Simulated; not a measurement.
# InP monolayer under biaxial strain in the plane of the sheet

Wanted: the shifts of the zone-centre modes of InP monolayer with strain.

Main program and level: unnamed code; DFT PBE, scalar-relativistic, plane waves, PAW; PAW set soft_1.

This is a report of a sequence of runs, with most program output left out.

### 1. The structure

The cell holds 2 atoms: 1 In and 1 P. Cell: a = 4.250 Å, b = 4.250 Å, c = 24.800 Å, α = 90.0°, β = 90.0°, γ = 120.0°. Vacuum lies along c. The height across the vacuum is the one that the program set for its solve, not the one typed.

### 2. Relaxation

Harmonic phonons are second derivatives at a point where the forces vanish, and they are wanted at zero stress, so atoms and cell are relaxed first. The program lengthens the typed cell of 20.0 Å along the normal to 24.8 Å, as its cut-off of the electrostatics needs, and moves no atom.

File input.yaml:

```yaml
crystal:
  lattice:
    - [4.25, 0.0, 0.0]
    - [-2.125, 3.68061, 0.0]
    - [0.0, 0.0, 20.0]
  atoms:
    - { symbol: In, position: [0.333333, 0.666667, 0.5125] }
    - { symbol: P, position: [0.666667, 0.333333, 0.4875] }
  periodic: [true, true, false]
kpoints:
  mp_grid: { grid: [9, 9, 1] }
hamiltonian:
  xc: pbe
  pseudopotentials: { kind: paw, paw: { folder: soft_1 } }
scf:
  occupations: { method: gaussian, width: 0.02 }
output:
  forces: true
  stress: true
  eigenvalues: true
  write_density: true
  write_potential: true
  elf: true
  volumetric_format: npy
relax:
  adjacent_minimum: "off"
  f_tol: 0.005
  max_steps: 80
  cell: { stress_2d_tol: 0.02 }
```

Launch:

```bash
> dft run input.yaml --threads 4 --pin off --max-ram 16384MiB --backend cpu --events-out ev --progress --plain --runs-dir out
```

It took 8.9 s on 4 threads of Arm Neoverse V2, shared host; peak memory 0.6 GiB.

The steps of the relaxation:

| step | energy less that of the first step (eV) | largest force component (eV/Å) | volume (Å³) |
| --- | --- | --- | --- |
| 1 | 0.0000 | 0.0472 | 387.94 |
| 2 | -0.0031 | 0.0157 | 384.49 |
| 3 | -0.0035 | 0.0003 | 382.86 |
| 4* | -0.0034 | 0.0003 | 382.86 |

Relaxation steps marked * repeat the geometry before them on a plane-wave basis chosen anew for their cell, so energy and pressure can jump there.

The run keeps the 6 symmetry operations that it works with, so distortions that break them were not tested.

| cell as run | before | after | change |
| --- | --- | --- | --- |
| a (Å) | 4.250 | 4.222 | -0.7 % |
| b (Å) | 4.250 | 4.222 | -0.7 % |

The relaxed structure:

```xyz
2
Lattice="4.2221 0.0000 0.0000 -2.1110 3.6564 0.0000 0.0000 0.0000 24.8000" Properties=species:S:1:pos:R:3
In    0.0000    2.4376   10.2455
P     2.1110    1.2188    9.7545
```

Numbers from this step:

```
gap on the k-mesh : 1.038 eV
area per atom     : 7.719 Å²
```

ELF in the ac plane at fractional y = 0.333, with atoms of P within 0.2 Å of it. It is the smooth field of the valence electrons, not physical close to the nuclei.

Values, 24 rows by 14 columns, each cell a mean:
```
0.00 0.00 0.00 0.00 0.00 0.00 0.00 0.00 0.00 0.00 0.00 0.00 0.00 0.00
0.00 0.00 0.00 0.00 0.00 0.00 0.00 0.00 0.00 0.00 0.00 0.00 0.00 0.00
0.00 0.00 0.00 0.00 0.00 0.00 0.00 0.00 0.00 0.00 0.00 0.00 0.00 0.00
0.00 0.00 0.00 0.00 0.00 0.00 0.00 0.00 0.00 0.00 0.00 0.00 0.00 0.00
0.00 0.00 0.00 0.00 0.00 0.00 0.00 0.00 0.00 0.00 0.00 0.00 0.00 0.00
0.00 0.00 0.00 0.00 0.00 0.00 0.00 0.00 0.00 0.00 0.00 0.00 0.00 0.00
0.00 0.00 0.00 0.00 0.00 0.00 0.00 0.00 0.00 0.00 0.00 0.00 0.00 0.00
0.00 0.00 0.00 0.00 0.00 0.00 0.00 0.00 0.00 0.00 0.00 0.00 0.00 0.00
0.00 0.00 0.00 0.00 0.00 0.00 0.00 0.00 0.00 0.00 0.00 0.00 0.00 0.00
0.00 0.00 0.00 0.00 0.00 0.00 0.00 0.00 0.00 0.00 0.00 0.00 0.00 0.00
0.00 0.00 0.00 0.00 0.00 0.00 0.00 0.01 0.01 0.01 0.01 0.01 0.00 0.00
0.03 0.03 0.03 0.03 0.03 0.04 0.05 0.07 0.09 0.10 0.09 0.08 0.06 0.04
0.19 0.17 0.16 0.17 0.18 0.23 0.29 0.36 0.40 0.42 0.41 0.37 0.31 0.25
0.36 0.27 0.25 0.26 0.32 0.49 0.65 0.73 0.72 0.69 0.71 0.73 0.68 0.56
0.43 0.25 0.21 0.23 0.36 0.64 0.79 0.72 0.35 0.14 0.24 0.63 0.81 0.72
0.30 0.13 0.07 0.10 0.24 0.51 0.71 0.84 0.87 0.88 0.88 0.85 0.76 0.59
0.06 0.02 0.01 0.01 0.05 0.15 0.29 0.44 0.52 0.56 0.54 0.47 0.34 0.19
0.00 0.00 0.00 0.00 0.00 0.01 0.03 0.06 0.08 0.09 0.08 0.06 0.04 0.02
0.00 0.00 0.00 0.00 0.00 0.00 0.00 0.00 0.00 0.00 0.00 0.00 0.00 0.00
0.00 0.00 0.00 0.00 0.00 0.00 0.00 0.00 0.00 0.00 0.00 0.00 0.00 0.00
0.00 0.00 0.00 0.00 0.00 0.00 0.00 0.00 0.00 0.00 0.00 0.00 0.00 0.00
0.00 0.00 0.00 0.00 0.00 0.00 0.00 0.00 0.00 0.00 0.00 0.00 0.00 0.00
0.00 0.00 0.00 0.00 0.00 0.00 0.00 0.00 0.00 0.00 0.00 0.00 0.00 0.00
0.00 0.00 0.00 0.00 0.00 0.00 0.00 0.00 0.00 0.00 0.00 0.00 0.00 0.00
```
Columns run along a (4.2 Å), rows up along c (24.8 Å). Atoms in or near the plane, at fractional coordinates: P at (0.67, 0.39).

Electrostatic potential energy in the ac plane at fractional y = 0.333, with atoms of P within 0.2 Å of it. With pseudopotentials it is smooth inside the atoms' cores, unlike the true potential.

Values in eV, 24 rows by 14 columns, each cell a mean:
```
 0.5  0.5  0.5  0.5  0.5  0.5  0.5  0.5  0.5  0.5  0.5  0.5  0.5  0.5
 0.4  0.4  0.4  0.4  0.4  0.4  0.4  0.4  0.4  0.4  0.4  0.4  0.4  0.4
-0.2 -0.2 -0.2 -0.2 -0.2 -0.2 -0.2 -0.2 -0.2 -0.2 -0.2 -0.2 -0.2 -0.2
-0.5 -0.5 -0.5 -0.5 -0.5 -0.5 -0.5 -0.5 -0.5 -0.5 -0.5 -0.5 -0.5 -0.5
-0.5 -0.5 -0.5 -0.5 -0.5 -0.5 -0.5 -0.5 -0.5 -0.5 -0.5 -0.5 -0.5 -0.5
-0.5 -0.5 -0.5 -0.5 -0.5 -0.5 -0.5 -0.5 -0.5 -0.5 -0.5 -0.5 -0.5 -0.5
-0.5 -0.5 -0.5 -0.5 -0.5 -0.5 -0.5 -0.5 -0.5 -0.5 -0.5 -0.5 -0.5 -0.5
-0.5 -0.5 -0.5 -0.5 -0.5 -0.5 -0.5 -0.5 -0.5 -0.5 -0.5 -0.5 -0.5 -0.5
-0.5 -0.5 -0.5 -0.5 -0.5 -0.5 -0.5 -0.5 -0.5 -0.5 -0.5 -0.5 -0.5 -0.5
-0.5 -0.5 -0.5 -0.5 -0.5 -0.5 -0.5 -0.5 -0.5 -0.5 -0.5 -0.5 -0.5 -0.5
-0.5 -0.5 -0.5 -0.5 -0.5 -0.5 -0.5 -0.5 -0.5 -0.4 -0.4 -0.5 -0.5 -0.5
-0.6 -0.6 -0.7 -0.6 -0.6 -0.5 -0.4 -0.3 -0.3 -0.3 -0.3 -0.3 -0.4 -0.5
-1.1 -1.5 -1.7 -1.6 -1.3 -0.8 -0.5 -0.2 -0.1 -0.1 -0.1 -0.2 -0.4 -0.7
-3.8 -5.0 -5.9 -5.5 -4.3 -3.2 -3.7 -5.4 -6.4 -6.8 -6.6 -5.8 -4.1 -3.1
-4.4 -5.0 -5.7 -5.4 -4.6 -5.5 -8.8 -9.8 -9.8 -9.8 -9.8 -9.8 -9.4 -6.4
-0.9 -0.9 -1.1 -1.0 -0.9 -1.1 -2.1 -4.1 -5.3 -5.9 -5.6 -4.6 -2.7 -1.3
 0.3  0.3  0.2  0.3  0.3  0.4  0.5  0.5  0.5  0.5  0.5  0.5  0.5  0.4
 0.5  0.5  0.5  0.5  0.5  0.5  0.5  0.5  0.5  0.5  0.5  0.5  0.5  0.5
 0.5  0.5  0.5  0.5  0.5  0.5  0.5  0.5  0.5  0.5  0.5  0.5  0.5  0.5
 0.5  0.5  0.5  0.5  0.5  0.5  0.5  0.5  0.5  0.5  0.5  0.5  0.5  0.5
 0.5  0.5  0.5  0.5  0.5  0.5  0.5  0.5  0.5  0.5  0.5  0.5  0.5  0.5
 0.5  0.5  0.5  0.5  0.5  0.5  0.5  0.5  0.5  0.5  0.5  0.5  0.5  0.5
 0.5  0.5  0.5  0.5  0.5  0.5  0.5  0.5  0.5  0.5  0.5  0.5  0.5  0.5
 0.5  0.5  0.5  0.5  0.5  0.5  0.5  0.5  0.5  0.5  0.5  0.5  0.5  0.5
```
Columns run along a (4.2 Å; values clipped at the 3rd and 97th percentile), rows up along c (24.8 Å). Atoms in or near the plane, at fractional coordinates: P at (0.67, 0.39).

Valence density in the ac plane at fractional y = 0.333, with atoms of P within 0.2 Å of it. It is the smooth field of the valence electrons, not physical close to the nuclei.

Ten steps, logarithmic in the rise over the least value, from '0' (0.00 e/Å³) to '9' (0.65 e/Å³), each cell a mean:
```
00000000000000
00000000000000
00000000000000
00000000000000
00000000000000
00000000000000
00000000000000
00000000000000
00000000000000
00000000000000
00000000000000
00000000000000
33333333344333
66666778888877
77667899989998
44334567888876
10001122233221
00000000000000
00000000000000
00000000000000
00000000000000
00000000000000
00000000000000
00000000000000
```
Columns run along a (4.2 Å), rows up along c (24.8 Å). Atoms in or near the plane, at fractional coordinates: P at (0.67, 0.39).

### 3. Tight relaxation

Phonons need small forces and stress, so the relaxation is finished with tight tolerances on 9×9×1 k points.

input.yaml, the sections that differ from step 2:

```yaml
crystal:
  lattice:
    - [4.2220820333, 0.0, 0.0]
    - [-2.1110410166, 3.6564302977, 0.0]
    - [0.0, 0.0, 24.8]
  atoms:
    - { symbol: In, position: [0.3333333333, 0.6666666667, 0.4131257197] }
    - { symbol: P, position: [0.6666666667, 0.3333333333, 0.3933258932] }
  periodic: [true, true, false]
scf:
  occupations: { method: fixed }
relax:
  adjacent_minimum: "off"
  f_tol: 0.001
  max_steps: 60
  cell: { stress_2d_tol: 0.002 }
# kpoints, hamiltonian, output: as in step 2
```

Elapsed: 9 s, on 4 threads; peak memory 0.59 GiB; 33 s of CPU time.

Little changed from the start: no atom moved by 0.005 Å and no cell edge by 0.1 %.

Numbers from this step:

```
gap on the k-mesh : 1.036 eV
area per atom     : 7.72 Å²
```

Valence density in the ac plane at fractional y = 0.333, with atoms of P within 0.2 Å of it. It is the smooth field of the valence electrons, not physical close to the nuclei.

Ten steps, logarithmic in the rise over the least value, from '0' (0.00 e/Å³) to '9' (0.65 e/Å³), each cell a mean:
```
00000000000000
00000000000000
00000000000000
00000000000000
00000000000000
00000000000000
00000000000000
00000000000000
00000000000000
00000000000000
00000000000000
00000000000000
33333333344333
66666778888877
77667899989998
44334567888876
10001122233221
00000000000000
00000000000000
00000000000000
00000000000000
00000000000000
00000000000000
00000000000000
```
Columns run along a (4.2 Å), rows up along c (24.8 Å). Atoms in or near the plane, at fractional coordinates: P at (0.67, 0.39).

Electrostatic potential energy in the ac plane at fractional y = 0.333, with atoms of P within 0.2 Å of it. With pseudopotentials it is smooth inside the atoms' cores, unlike the true potential.

Ten even steps from '_' (-9.8 eV) to '@' (0.5 eV), each cell a mean:
```
@@@@@@@@@@@@@@@@@@@@@@@@@@@@
@@@@@@@@@@@@@@@@@@@@@@@@@@@@
@@@@@@@@@@@@@@@@@@@@@@@@@@@@
@@@@@@@@@@@@@@@@@@@@@@@@@@@@
@@@@@@@@@@@@@@@@@@@@@@@@@@@@
@@@@@@@@@@@@@@@@@@@@@@@@@@@@
@@@@@@@@@@@@@@@@@@@@@@@@@@@@
@@@@@@@@@@@@@@@@@@@@@@@@@@@@
@@@@@@@@@@@@@@@@@@@@@@@@@@@@
@@@@@@@@@@@@@@@@@@@@@@@@@@@@
@@%%%%%%%%@@@@@@@@@@@@@@@@@@
%%%%%%%%%%@@@@@@@@@@@@@@@@@@
%%%%####%%%%@@@@@@@@@@@@@@%%
++==--==++**++==--::----++**
++==--==++==..____________--
%%%%%%%%%%%%##++==--==++**%%
@@@@@@@@@@@@@@@@@@@@@@@@@@@@
@@@@@@@@@@@@@@@@@@@@@@@@@@@@
@@@@@@@@@@@@@@@@@@@@@@@@@@@@
@@@@@@@@@@@@@@@@@@@@@@@@@@@@
@@@@@@@@@@@@@@@@@@@@@@@@@@@@
@@@@@@@@@@@@@@@@@@@@@@@@@@@@
@@@@@@@@@@@@@@@@@@@@@@@@@@@@
@@@@@@@@@@@@@@@@@@@@@@@@@@@@
```
Columns run along a (4.2 Å; values clipped at the 3rd and 97th percentile), rows up along c (24.8 Å). Atoms in or near the plane, at fractional coordinates: P at (0.67, 0.39).

ELF in the ac plane at fractional y = 0.333, with atoms of P within 0.2 Å of it. It is the smooth field of the valence electrons, not physical close to the nuclei.

Values, 24 rows by 14 columns, each cell a mean:
```
0.00 0.00 0.00 0.00 0.00 0.00 0.00 0.00 0.00 0.00 0.00 0.00 0.00 0.00
0.00 0.00 0.00 0.00 0.00 0.00 0.00 0.00 0.00 0.00 0.00 0.00 0.00 0.00
0.00 0.00 0.00 0.00 0.00 0.00 0.00 0.00 0.00 0.00 0.00 0.00 0.00 0.00
0.00 0.00 0.00 0.00 0.00 0.00 0.00 0.00 0.00 0.00 0.00 0.00 0.00 0.00
0.00 0.00 0.00 0.00 0.00 0.00 0.00 0.00 0.00 0.00 0.00 0.00 0.00 0.00
0.00 0.00 0.00 0.00 0.00 0.00 0.00 0.00 0.00 0.00 0.00 0.00 0.00 0.00
0.00 0.00 0.00 0.00 0.00 0.00 0.00 0.00 0.00 0.00 0.00 0.00 0.00 0.00
0.00 0.00 0.00 0.00 0.00 0.00 0.00 0.00 0.00 0.00 0.00 0.00 0.00 0.00
0.00 0.00 0.00 0.00 0.00 0.00 0.00 0.00 0.00 0.00 0.00 0.00 0.00 0.00
0.00 0.00 0.00 0.00 0.00 0.00 0.00 0.00 0.00 0.00 0.00 0.00 0.00 0.00
0.00 0.00 0.00 0.00 0.00 0.00 0.00 0.01 0.01 0.01 0.01 0.01 0.00 0.00
0.03 0.03 0.03 0.03 0.03 0.04 0.05 0.07 0.09 0.10 0.09 0.08 0.06 0.04
0.19 0.17 0.16 0.17 0.18 0.23 0.29 0.36 0.40 0.42 0.41 0.37 0.31 0.25
0.36 0.27 0.25 0.26 0.32 0.49 0.65 0.73 0.72 0.69 0.71 0.73 0.68 0.56
0.43 0.25 0.21 0.23 0.36 0.64 0.79 0.72 0.35 0.14 0.24 0.63 0.81 0.72
0.30 0.13 0.07 0.10 0.24 0.51 0.71 0.84 0.87 0.88 0.88 0.85 0.76 0.59
0.06 0.02 0.01 0.01 0.05 0.15 0.29 0.44 0.52 0.56 0.54 0.47 0.34 0.19
0.00 0.00 0.00 0.00 0.00 0.01 0.03 0.06 0.08 0.09 0.08 0.06 0.04 0.02
0.00 0.00 0.00 0.00 0.00 0.00 0.00 0.00 0.00 0.00 0.00 0.00 0.00 0.00
0.00 0.00 0.00 0.00 0.00 0.00 0.00 0.00 0.00 0.00 0.00 0.00 0.00 0.00
0.00 0.00 0.00 0.00 0.00 0.00 0.00 0.00 0.00 0.00 0.00 0.00 0.00 0.00
0.00 0.00 0.00 0.00 0.00 0.00 0.00 0.00 0.00 0.00 0.00 0.00 0.00 0.00
0.00 0.00 0.00 0.00 0.00 0.00 0.00 0.00 0.00 0.00 0.00 0.00 0.00 0.00
0.00 0.00 0.00 0.00 0.00 0.00 0.00 0.00 0.00 0.00 0.00 0.00 0.00 0.00
```
Columns run along a (4.2 Å), rows up along c (24.8 Å). Atoms in or near the plane, at fractional coordinates: P at (0.67, 0.39).

The largest force component left is 3.5e-4 meV/Å, within the tolerances set.

### 4. Modes at rest

Phonons follow from the second derivative of the energy, found here by linear response.

The modes at rest are the reference of the series.

input.yaml, the sections that differ from step 3:

```yaml
crystal:
  lattice:
    - [4.2224802749, 0.0, 0.0]
    - [-2.1112401374, 3.6567751851, 0.0]
    - [0.0, 0.0, 24.8]
  atoms:
    - { symbol: In, position: [0.3333333333, 0.6666666667, 0.4131227579] }
    - { symbol: P, position: [0.6666666667, 0.3333333333, 0.393328855] }
  periodic: [true, true, false]
output:
  eigenvalues: true
phonons:
  method: dfpt
# kpoints, hamiltonian, scf: as in step 3
# relax: removed
```

The job ended after 16 s (4 threads; peak memory 0.98 GiB).

This step gave:

- sum-rule residual before enforcement: 8.84e-5 eV/Å²
- point group: 3m
- highest optical mode at the zone centre (no LO-TO term): 333.5 cm⁻¹
- lowest optical zone-centre mode: 129.9 cm⁻¹

Without the LO-TO term. Patterns of degenerate modes are one choice out of their space. The modes at Γ (shares of kinetic energy by element, %):

| mode | frequency (cm⁻¹) | symmetry | In % | P % |
| --- | --- | --- | --- | --- |
| 1 | 0.0 | acoustic | 79 | 21 |
| 2 | 0.0 | acoustic | 79 | 21 |
| 3 | 0.0 | acoustic | 79 | 21 |
| 4 | 129.9 | A1 | 21 | 79 |
| 5 | 333.5 | E | 21 | 79 |
| 6 | 333.5 | E | 21 | 79 |

Displacements in mode 4 (129.9 cm⁻¹), the largest set to 1:
```
In1  0.00  0.00 -0.27
P2   0.00  0.00  1.00
```

Displacements in mode 5 (333.5 cm⁻¹), the largest set to 1:
```
In1  0.00 -0.27  0.00
P2   0.00  1.00  0.00
```

Before it was imposed, the acoustic sum rule was missed by 8.8e-5 eV/Å². Small misses are needed for a sound result but don't prove that mesh and cutoff are converged. The lowest optical mode is real, 130 cm⁻¹.

### 5. Relaxation of a member: biaxial strain of +4 % in the plane of the sheet

The cell takes a biaxial strain of +4 % in the plane of the sheet. The cell is held, and the atoms relax in it.

input.yaml, the sections that differ from step 4:

```yaml
crystal:
  lattice:
    - [4.3913794859, 0.0, 0.0]
    - [-2.195689743, 3.8030461925, 0.0]
    - [0.0, 0.0, 24.8]
  atoms:
    - { symbol: In, position: [0.3333333333, 0.6666666667, 0.4114433791] }
    - { symbol: P, position: [0.6666666667, 0.3333333333, 0.3950082338] }
  periodic: [true, true, false]
scf:
  occupations: { method: gaussian, width: 0.02 }
output:
  forces: true
  stress: true
  eigenvalues: true
relax:
  adjacent_minimum: "off"
  f_tol: 0.001
  max_steps: 60
# kpoints, hamiltonian: as in step 4
# phonons: removed
```

It took 6.6 s on 4 threads; peak memory 0.61 GiB; 24 s of CPU time.

Step by step:

| step | energy less that of the first step (eV) | largest force component (eV/Å) |
| --- | --- | --- |
| 1 | 0.0000 | 0.0195 |
| 2 | -0.0002 | 0.0054 |
| 3 | -0.0002 | 0.0003 |

Forces are held to the 6 operations that the run works with; a distortion that breaks them can't arise in this run.

Final coordinates:

```
In P
1.0
     4.39138    0.00000    0.00000
    -2.19569    3.80305    0.00000
     0.00000    0.00000   24.80000
In P
1 1
Cartesian
  0.0000 2.5354 10.1953
  2.1957 1.2677 9.8047
```

Numbers from this step:

```
gap on the k-mesh : 0.1905 eV
area per atom     : 8.35 Å²
```

The largest force component left is 0.26 meV/Å.

[end of part 1 of 2]

[Logs are printed without paths, hosts, clocks, repeated set-up lines and the standing remarks that a program may print on its own settings, such as how far it seeks lower states.]

[Hosts, paths, dates, database ids (printed as entryN), source tags and the programs' standing remarks are cut or masked in the printed files.]
